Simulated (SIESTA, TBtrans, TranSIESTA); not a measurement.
## Green-function transport: 1 layer of Li in Au(100), on the host's in-plane sites

Which level of theory is enough for the transmission of 1 layer of Li in Au(100), on the host's in-plane sites? The current runs along the third cell vector; the first and last atoms are layers of the leads.

Program: SIESTA 5.4.2, TranSIESTA 5.4.2 and TBtrans 5.4.2. Level of theory: PBE, numerical atomic orbitals (DZP), PseudoDojo norm-conserving files converted to PSML; other levels are named step by step, in the first sound run; inputs show where later runs differ. Results are calculated unless marked as measured.

## (1) Starting point

The cell holds 14 atoms: 13 Au and 1 Li. Cell: a = 2.949 Å, b = 2.949 Å, c = 29.446 Å, α = 90.0°, β = 90.0°, γ = 90.0°. Regions: left electrode layer, 4 atoms (4 Au); scattering region, 6 atoms (5 Au and 1 Li); right electrode layer, 4 atoms (4 Au). The structure's axis is c.

Structure file:

```xyz
14
Lattice="2.9486 0.0000 0.0000 0.0000 2.9486 0.0000 0.0000 0.0000 29.4460" Properties=species:S:1:pos:R:3 pbc="T T T"
Au    0.0000    0.0000    1.0425
Au    1.4743    1.4743    3.1275
Au    0.0000    0.0000    5.2125
Au    1.4743    1.4743    7.2975
Au    0.0000    0.0000    9.3825
Au    1.4743    1.4743   11.4675
Li    0.0000    0.0000   13.6805
Au    1.4743    1.4743   15.8935
Au    0.0000    0.0000   17.9785
Au    1.4743    1.4743   20.0635
Au    0.0000    0.0000   22.1485
Au    1.4743    1.4743   24.2335
Au    0.0000    0.0000   26.3185
Au    1.4743    1.4743   28.4035
```

## (2) Bulk run of the lead

First the electrode alone: a periodic run of one principal layer, saved for the self-energies. Its Fermi level is the reference for all that follows.

The input, ELEC.fdf:

```
SystemLabel ELEC
NumberOfAtoms 4
NumberOfSpecies 2
%block ChemicalSpeciesLabel
  1 79 Au
  2 3 Li
%endblock ChemicalSpeciesLabel
LatticeConstant 1.0 Ang
%block LatticeVectors
  2.948635 0.000000 0.000000
  0.000000 2.948635 0.000000
  0.000000 0.000000 8.340000
%endblock LatticeVectors
AtomicCoordinatesFormat Ang
%block AtomicCoordinatesAndAtomicSpecies
  0.000000 0.000000 1.042500 1
  1.474318 1.474318 3.127500 1
  0.000000 0.000000 5.212500 1
  1.474318 1.474318 7.297500 1
%endblock AtomicCoordinatesAndAtomicSpecies
XC.Functional GGA
XC.Authors PBE
PAO.BasisSize DZP
PAO.EnergyShift 0.01 Ry
PAO.SplitNorm 0.15
Mesh.Cutoff 300 Ry
ElectronicTemperature 300 K
Spin non-polarized
MaxSCFIterations 200
SCF.MustConverge true
SCF.DM.Tolerance 0.0001
SCF.H.Tolerance 0.001 eV
SCF.Mixer.Method Pulay
SCF.Mixer.Weight 0.05
SCF.Mixer.History 10
WriteMullikenPop 1
PAO.Polarization.NonPerturbative true
%block kgrid.MonkhorstPack
  10 0 0 0.0
  0 10 0 0.0
  0 0 12 0.0
%endblock kgrid.MonkhorstPack
Diag.ParallelOverK true
TS.HS.Save true
TS.DE.Save true
```

Command:

```sh
> OMP_NUM_THREADS=1 mpirun -n 4 siesta ELEC.fdf > dzp.lead.out
```

What it wrote:

```text
[set-up: chosen lines alone; mixer, timer, moment and ruler lines and repeats of a warning are left out throughout]
                           *  WELCOME TO SIESTA  *
reinit: Reading from file ELEC.fdf
reinit: System Label: ELEC
Semicore shell(s) with  8 electrons included in the valence for Au
Semicore shell(s) with  2 electrons included in the valence for Li
%block PAO.Basis                 # Define Basis set
# WARNING: This information might be incomplete!
Au                    5                    # Species label, number of l-shells
 n=5   0   1                         # n, l, Nzeta
   2.437
   1.000
 n=6   0   2                         # n, l, Nzeta
   6.130      4.444
   1.000      1.000
 n=5   1   1                         # n, l, Nzeta
   2.867
   1.000
 n=6   1   1                         # n, l, Nzeta
   6.130
   1.000
 n=5   2   2                         # n, l, Nzeta
   4.668      3.122
   1.000      1.000
Li                    3                    # Species label, number of l-shells
 n=1   0   1                         # n, l, Nzeta
   2.447
   1.000
 n=2   0   2                         # n, l, Nzeta
   8.986      6.783
   1.000      1.000
 n=2   1   1                         # n, l, Nzeta
   8.986
   1.000
%endblock PAO.Basis
siesta: System type = bulk
initatomlists: Number of atoms, orbitals, and projectors:      4    76   100
redata: Spin configuration                          = none
redata: Mesh Cutoff                                 =   300.0000 Ry
redata: Max. number of SCF Iter                     =      200
Total number of electrons:    76.000000
siesta: k-grid: Number of k-points = 660
Attempting to read DM from file... Failed...
InitMesh: MESH = 32 x 32 x 90 = 92160
InitMesh: Mesh cutoff (required, used) =   300.000   321.851 Ry
[...]
iscf     Eharris(eV)        E_KS(eV)     FreeEng(eV)     dDmax    Ef(eV) dHmax(eV)
   scf:    1   -16092.784867   -16112.467434   -16112.471942  1.787945  0.631340 12.001559
   scf:    2   -16118.298302   -16115.436039   -16115.440260  0.102286  0.353362 10.620249
   scf:    3   -16130.434177   -16125.903196   -16125.906714  0.648263 -1.442355  0.136045
   scf:    4   -16125.871098   -16125.890259   -16125.893683  0.018762 -1.513485  0.258978
   scf:    5   -16125.912508   -16125.904945   -16125.908507  0.017784 -1.565467  0.027566
   scf:    6   -16125.903676   -16125.904481   -16125.908062  0.004289 -1.556071  0.050522
   scf:    7   -16125.905256   -16125.904973   -16125.908539  0.003198 -1.553857  0.006355
   scf:    8   -16125.904980   -16125.904977   -16125.908543  0.000300 -1.554951  0.000699
mix: Pulay -- inversion failed, > SVD [rank/size] 3 / 7
   scf:    9   -16125.904978   -16125.904977   -16125.908543  0.000038 -1.555093  0.000080
SCF Convergence by DM+H criterion
max |DM_out - DM_in|         :     0.0000380482
max |H_out - H_in|      (eV) :     0.0000799936
SCF cycle converged after 9 iterations
[...]
siesta: E_KS(eV) =           -16125.9050
[...]
Max    0.005074    constrained
[...]
siesta: Final energy (eV):
siesta:  Band Struct. =   -2503.349806
siesta:       Kinetic =    4621.134144
siesta:       Hartree =    2960.153385
siesta:         Edftu =       0.000000
siesta:       Eso     =       0.000000
siesta:    Ext. field =       0.000000
siesta:         Exch. =   -2668.231951
siesta:         Corr. =    -164.988900
siesta:     Bulk bias =       0.000000
siesta:   Exch.-corr. =   -2833.220852
siesta:  Ion-electron =  -11011.815154
siesta:       Ion-ion =   -9862.156501
siesta:       Ekinion =       0.000000
siesta: D3 dispersion =       0.000000
siesta:         Total =  -16125.904977
siesta:         Fermi =      -1.555093
[...]
WARNING: BASIS_ENTHALPY and BASIS_HARRIS_ENTHALPY files are deprecated. They will be removed in future releases.
[...]
Mulliken Atomic Populations:
Atom #   charge [q] valence [e]  Species
     1    -0.000000   19.000000  Au
     2     0.000000   19.000000  Au
     3    -0.000000   19.000000  Au
     4     0.000000   19.000000  Au
--------------------
 Total    -0.000000
[...]
Job completed
Job completed
```

Wall time 10 s (4 MPI ranks of Arm Neoverse V1, shared host); peak memory 0.66 GiB.

Numbers from this step:

```
free energy                                    : -16125.9085 eV
Fermi energy                                   : -1.555 eV
orbitals                                       : 76
largest coupling past the next principal layer : 0 eV
```

SIESTA lists orbital radii in bohr. The longest on the lead's atoms, 6.13 bohr, is 3.24 Å, so two such orbitals overlap up to 6.49 Å; the nearest atoms of layers two apart are 10.63 Å apart. The projectors of the pseudopotentials let the Hamiltonian reach a little farther than the overlap.

A principal layer may touch only the next one. The stored Hamiltonian has no element past the next layer.

## (3) The junction at zero bias, case PBE, DZP

This step: PBE, numerical atomic orbitals (DZP), PseudoDojo norm-conserving files converted to PSML; open system by non-equilibrium Green functions (TranSIESTA 5.4.2).

Now the junction itself. A periodic cycle gives a start, then the density is found from Green functions with open boundaries, summed on a complex contour that starts below the deepest valence shell.

The input, DEV.fdf:

```
SystemLabel DEV
NumberOfAtoms 14
NumberOfSpecies 2
%block ChemicalSpeciesLabel
  1 79 Au
  2 3 Li
%endblock ChemicalSpeciesLabel
LatticeConstant 1.0 Ang
%block LatticeVectors
  2.948635 0.000000 0.000000
  0.000000 2.948635 0.000000
  0.000000 0.000000 29.446010
%endblock LatticeVectors
AtomicCoordinatesFormat Ang
%block AtomicCoordinatesAndAtomicSpecies
  0.000000 0.000000 1.042500 1
  1.474318 1.474318 3.127500 1
  0.000000 0.000000 5.212500 1
  1.474318 1.474318 7.297500 1
  0.000000 0.000000 9.382500 1
  1.474318 1.474318 11.467500 1
  0.000000 0.000000 13.680505 2
  1.474318 1.474318 15.893510 1
  0.000000 0.000000 17.978510 1
  1.474318 1.474318 20.063510 1
  0.000000 0.000000 22.148510 1
  1.474318 1.474318 24.233510 1
  0.000000 0.000000 26.318510 1
  1.474318 1.474318 28.403510 1
%endblock AtomicCoordinatesAndAtomicSpecies
XC.Functional GGA
XC.Authors PBE
PAO.BasisSize DZP
PAO.EnergyShift 0.01 Ry
PAO.SplitNorm 0.15
Mesh.Cutoff 300 Ry
ElectronicTemperature 300 K
Spin non-polarized
MaxSCFIterations 200
SCF.MustConverge true
SCF.DM.Tolerance 0.002
SCF.H.Tolerance 0.03 eV
TS.SCF.DM.Tolerance 0.0001
TS.SCF.H.Tolerance 2.205e-04 Ry
SCF.Mixer.Method Pulay
SCF.Mixer.Weight 0.05
SCF.Mixer.History 10
WriteMullikenPop 1
PAO.Polarization.NonPerturbative true
%block kgrid.MonkhorstPack
  10 0 0 0.0
  0 10 0 0.0
  0 0 2 0.0
%endblock kgrid.MonkhorstPack
%block TS.Elecs
  Left
  Right
%endblock TS.Elecs
%block TS.Elec.Left
  HS ELEC.TSHS
  DM-init bulk
  chemical-potential Left
  semi-inf-direction -A3
  electrode-position 1
  bulk true
  Eta 0.0001 eV
  Out-of-core false
  tbt.Out-of-core false
%endblock TS.Elec.Left
%block TS.Elec.Right
  HS ELEC.TSHS
  DM-init bulk
  chemical-potential Right
  semi-inf-direction +A3
  electrode-position end -1
  bulk true
  Eta 0.0001 eV
  Out-of-core false
  tbt.Out-of-core false
%endblock TS.Elec.Right
%block TS.ChemPots
  Left
  Right
%endblock TS.ChemPots
%block TS.ChemPot.Left
  mu V/2
  contour.eq
    begin
      C-Left
      T-Left
    end
%endblock TS.ChemPot.Left
%block TS.Contour.C-Left
  part circle
  from -130.0 eV + V/2 to -10 kT + V/2
  points 40
  method g-legendre
%endblock TS.Contour.C-Left
%block TS.Contour.T-Left
  part tail
  from prev to inf
  points 10
  method g-fermi
%endblock TS.Contour.T-Left
%block TS.ChemPot.Right
  mu -V/2
  contour.eq
    begin
      C-Right
      T-Right
    end
%endblock TS.ChemPot.Right
%block TS.Contour.C-Right
  part circle
  from -130.0 eV - V/2 to -10 kT - V/2
  points 40
  method g-legendre
%endblock TS.Contour.C-Right
%block TS.Contour.T-Right
  part tail
  from prev to inf
  points 10
  method g-fermi
%endblock TS.Contour.T-Right
TS.Elecs.Neglect.Principal true
TS.Contours.Eq.Pole 2.5 eV
%block TS.Contours.nEq
  neq
%endblock TS.Contours.nEq
%block TS.Contour.nEq.neq
  part line
  from -|V|/2 - 5 kT to |V|/2 + 5 kT
  delta 0.02 eV
  method mid-rule
%endblock TS.Contour.nEq.neq
Diag.ParallelOverK true
SaveElectrostaticPotential true
DM.UseSaveDM true
SolutionMethod transiesta
TS.Voltage 0 eV
TS.SCF.dQ.Converge false
TS.Contours.nEq.Eta 0.005 eV
```

Command:

```sh
> OMP_NUM_THREADS=1 mpirun -n 4 siesta DEV.fdf > dzp.scf0.out
```

What it wrote:

```text
[set-up: chosen lines alone; mixer, timer, moment and ruler lines and repeats of a warning are left out throughout]
                           *  WELCOME TO SIESTA  *
reinit: Reading from file DEV.fdf
reinit: System Label: DEV
Semicore shell(s) with  8 electrons included in the valence for Au
Semicore shell(s) with  2 electrons included in the valence for Li
# WARNING: This information might be incomplete!
siesta: System type = bulk
initatomlists: Number of atoms, orbitals, and projectors:     14   253   333
redata: Spin configuration                          = none
redata: Mesh Cutoff                                 =   300.0000 Ry
redata: Max. number of SCF Iter                     =      200
Total number of electrons:   250.000000
siesta: k-grid: Number of k-points = 116
Electrode: Left has very few k-points in the semi-infinite direction, at least 20 is recommended.
ts: Voltage                                         =    0.0000 Volts
ts: Electronic temperature                          =  300.000000 K
ts: Solution method                                 =    BTD
ts:           >> Electrodes <<
ts: >> Left
ts:   Semi-infinite direction for electrode         = negative wrt. E3
ts:   Chemical shift                                =    0.000000 eV
ts:   Electronic temperature                        =  300.000000 K
ts:   Bulk H, S in electrode region                 =    T
ts: >> Right
ts:   Semi-infinite direction for electrode         = positive wrt. E3
ts:   Chemical shift                                =    0.000000 eV
ts:   Electronic temperature                        =  300.000000 K
ts:   Bulk H, S in electrode region                 =    T
ts:            >> Residual contour <<
ts:    Number of poles                              =   16
ts:          >> Equilibrium contour <<
 Left principal cell is perfect!
 Right principal cell is perfect!
Attempting to read DM, EDM from TSDE file... Failed...
Attempting to read DM from file... Failed...
transiesta: Initialization run using siesta
InitMesh: MESH = 32 x 32 x 320 = 327680
InitMesh: Mesh cutoff (required, used) =   300.000   325.507 Ry
[...]
iscf     Eharris(eV)        E_KS(eV)     FreeEng(eV)     dDmax    Ef(eV) dHmax(eV)
   scf:    1   -52150.342030   -52449.953882   -52449.967874  1.717598  0.303928152.970298
   scf:    2   -47796.121363   -51162.400885   -51162.431586  2.894121  3.466037567.045179
   scf:    3   -52779.771813   -52552.002469   -52552.013526  2.893311  0.397487 57.946891
   scf:    4   -52595.551224   -52577.038868   -52577.050134  0.337253 -0.225465 44.533727
   scf:    5   -52597.597251   -52588.200512   -52588.210495  0.130259 -0.477155 29.763572
   scf:    6   -52584.131197   -52589.952246   -52589.961998  0.214395 -1.176081 52.184417
   scf:    7   -52607.650372   -52605.135053   -52605.149191  0.248982 -2.051825  5.102018
   scf:    8   -52602.097444   -52604.359890   -52604.373304  0.073700 -2.229695 16.675816
   scf:    9   -52604.644792   -52604.565019   -52604.578093  0.030034 -2.198900 13.571942
   scf:   10   -52605.922080   -52605.379594   -52605.393539  0.034906 -2.208608  6.761958
   scf:   11   -52604.778246   -52605.119428   -52605.133360  0.010097 -2.235670 10.479278
   scf:   12   -52605.551252   -52605.655496   -52605.670049  0.037751 -2.208589  1.175051
   scf:   13   -52605.329446   -52605.567004   -52605.581144  0.021208 -2.222141  4.312466
   scf:   14   -52605.656227   -52605.663060   -52605.677506  0.016499 -2.215893  0.368846
   scf:   15   -52605.662435   -52605.663906   -52605.678367  0.004154 -2.226212  0.330391
   scf:   16   -52605.663852   -52605.664426   -52605.678906  0.001566 -2.225321  0.193056
   scf:   17   -52605.664236   -52605.664580   -52605.679099  0.002566 -2.235422  0.177013
   scf:   18   -52605.664199   -52605.664632   -52605.679167  0.000949 -2.237097  0.150726
   scf:   19   -52605.664737   -52605.664734   -52605.679268  0.000375 -2.238961  0.012120
SCF Convergence by DM+H criterion
max |DM_out - DM_in|         :     0.0003745488
max |H_out - H_in|      (eV) :     0.0121197445
SCF cycle converged after 19 iterations
[...]
*  WELCOME TO TRANSIESTA  *
[...]
transiesta: Initializing bulk DM in electrodes.
[...]
transiesta: Charge distribution, target =    250.00000
Total charge                  [Q]  :    250.00388
Device                        [D]  :     97.42898
Left                          [E1] :    75.42801
Left                 / device [C1] :     0.57132
Right                         [E2] :    75.42801
Right                / device [C2] :     0.57557
Other                         [O]  :      0.57199
Excess charge                [dQ]  :  3.88050E-03
ts-q:         D        E1        C1        E2        C2         dQ
ts-q:    97.462    75.428     0.587    75.428     0.588  0.650E-01
[...]
iscf     Eharris(eV)        E_KS(eV)     FreeEng(eV)     dDmax    Ef(eV) dHmax(eV)
ts-scf:    1   -62380.154386   -62379.672645   -62379.672645  0.012744 -2.238961  1.621282
ts-q:    97.282    75.428     0.539    75.428     0.549 -0.203E+00
ts-scf:    2   -62374.587940   -62377.803923   -62377.803923  0.042964 -2.238961  6.817462
ts-q:    97.433    75.428     0.572    75.428     0.574  0.669E-02
ts-scf:    3   -62380.356117   -62379.181347   -62379.181347  0.030293 -2.238961  0.397574
ts-q:    97.428    75.428     0.570    75.428     0.576  0.245E-02
ts-scf:    4   -62379.188610   -62379.186325   -62379.186325  0.002257 -2.238961  0.181994
ts-q:    97.427    75.428     0.571    75.428     0.575  0.142E-02
ts-scf:    5   -62379.176692   -62379.181818   -62379.181818  0.000977 -2.238961  0.022641
ts-q:    97.428    75.428     0.571    75.428     0.574  0.475E-03
ts-scf:    6   -62379.145300   -62379.163700   -62379.163700  0.000339 -2.238961  0.031971
ts-q:    97.429    75.428     0.571    75.428     0.574  0.137E-02
ts-scf:    7   -62379.163235   -62379.163353   -62379.163353  0.000362 -2.238961  0.020878
ts-q:    97.427    75.428     0.569    75.428     0.573 -0.255E-02
ts-scf:    8   -62379.078789   -62379.121781   -62379.121781  0.001410 -2.238961  0.140211
ts-q:    97.428    75.428     0.570    75.428     0.573 -0.544E-03
ts-scf:    9   -62379.161780   -62379.141502   -62379.141502  0.000657 -2.238961  0.056245
ts-q:    97.428    75.428     0.570    75.428     0.573 -0.108E-04
ts-scf:   10   -62379.152562   -62379.146956   -62379.146956  0.000176 -2.238961  0.031303
ts-q:    97.429    75.428     0.571    75.428     0.574  0.184E-02
ts-scf:   11   -62379.186073   -62379.166280   -62379.166280  0.000582 -2.238961  0.038499
ts-q:    97.428    75.428     0.571    75.428     0.574  0.734E-03
ts-scf:   12   -62379.143995   -62379.155298   -62379.155298  0.000289 -2.238961  0.004293
ts-q:    97.428    75.428     0.571    75.428     0.574  0.687E-03
ts-scf:   13   -62379.154913   -62379.155113   -62379.155113  0.000015 -2.238961  0.006276
ts-q:    97.429    75.428     0.571    75.428     0.574  0.824E-03
ts-scf:   14   -62379.157274   -62379.156174   -62379.156174  0.000041 -2.238961  0.000131
SCF Convergence by DM+H criterion
max |DM_out - DM_in|         :     0.0000406450
max |H_out - H_in|      (eV) :     0.0001311032
     Q(TS) - Q(dev)          :     0.0008244705
SCF cycle converged after 14 iterations
[...]
siesta: E_KS(eV) =           -52605.7231
[...]
Max    0.448888    constrained
[...]
Max    0.448888    constrained
[...]
transiesta: Charge distribution, target =    250.00000
Total charge                  [Q]  :    250.00082
Device                        [D]  :     97.42854
Left                          [E1] :    75.42801
Left                 / device [C1] :     0.57068
Right                         [E2] :    75.42801
Right                / device [C2] :     0.57360
Other                         [O]  :      0.57199
Excess charge                [dQ]  :  8.24470E-04
[...]
siesta: Final energy (eV):
siesta:  Band Struct. =   -8404.932829
siesta:       Kinetic =   15156.625585
siesta:       Hartree =   17088.900140
siesta:         Edftu =       0.000000
siesta:       Eso     =       0.000000
siesta:    Ext. field =       0.000000
siesta:         Exch. =   -8714.349376
siesta:         Corr. =    -538.128933
siesta:     Bulk bias =       0.000000
siesta:   Exch.-corr. =   -9252.478309
siesta:  Ion-electron =  -51075.054857
siesta:       Ion-ion =  -24523.715611
siesta:       Ekinion =       0.000000
siesta: D3 dispersion =       0.000000
siesta:         Total =  -52605.723051
ts:         E-dN  =       0.000000
ts:     Band Stru =   -3292.160095
ts:       Kinetic =    5922.669334
ts:      Ion-elec =  -51614.531729
ts:         Total =  -62379.156174
siesta:         Fermi =      -2.238961
siesta: Atomic forces (eV/Ang):
siesta:      1    0.000002    0.000002   -0.001274
siesta:      2   -0.000001   -0.000001   -0.000503
siesta:      3    0.000002    0.000002    0.005093
siesta:      4   -0.000001   -0.000001    0.067499
siesta:      5    0.000001    0.000001   -0.132554
siesta:      6   -0.000000   -0.000000    0.448888
siesta:      7    0.000001    0.000001   -0.000070
siesta:      8   -0.000001   -0.000001   -0.442654
siesta:      9    0.000001    0.000001    0.063256
siesta:     10    0.000000    0.000000    0.023071
siesta:     11    0.000002    0.000002   -0.006177
siesta:     12   -0.000001   -0.000001   -0.022266
siesta:     13    0.000002    0.000002    0.000493
siesta:     14   -0.000001   -0.000001    0.001266
siesta: ----------------------------------------
siesta:    Tot    0.000005    0.000005    0.004068
[...]
WARNING: BASIS_ENTHALPY and BASIS_HARRIS_ENTHALPY files are deprecated. They will be removed in future releases.
[...]
Mulliken Atomic Populations:
Atom #   charge [q] valence [e]  Species
     1    -0.000000   19.000000  Au
     2     0.000000   19.000000  Au
     3     0.000180   18.999820  Au
     4     0.000477   18.999523  Au
     5    -0.025564   19.025564  Au
     6     0.204956   18.795044  Au
     7    -0.360801    3.360801  Li
     8     0.205013   18.794987  Au
     9    -0.027503   19.027503  Au
    10     0.003225   18.996775  Au
    11    -0.000806   19.000806  Au
    12    -0.000000   19.000000  Au
    13    -0.000000   19.000000  Au
    14     0.000000   19.000000  Au
--------------------
 Total    -0.000824
[...]
Job completed
Job completed
```

Run time: 4.9 min. Hardware: 4 MPI ranks; peak memory 0.87 GiB.

Numbers from this step:

| Property | Result |
| --- | --- |
| orbitals | 253 |
| excess charge of the open region | 8.24e-4 e |

The open region is not held to a fixed charge; it ends 8.2e-4 electron over neutrality, which is small.

[end of part 1 of 5]

[Logs are printed without paths, hosts, clocks, repeated set-up lines and the standing remarks that a program may print on its own settings, such as how far it seeks lower states.]

[Hosts, paths, dates, database ids (printed as entryN), source tags and the programs' standing remarks are cut or masked in the printed files.]

[The hand estimate by Mott's formula is printed only where it lies within 25 % of the full integral.]
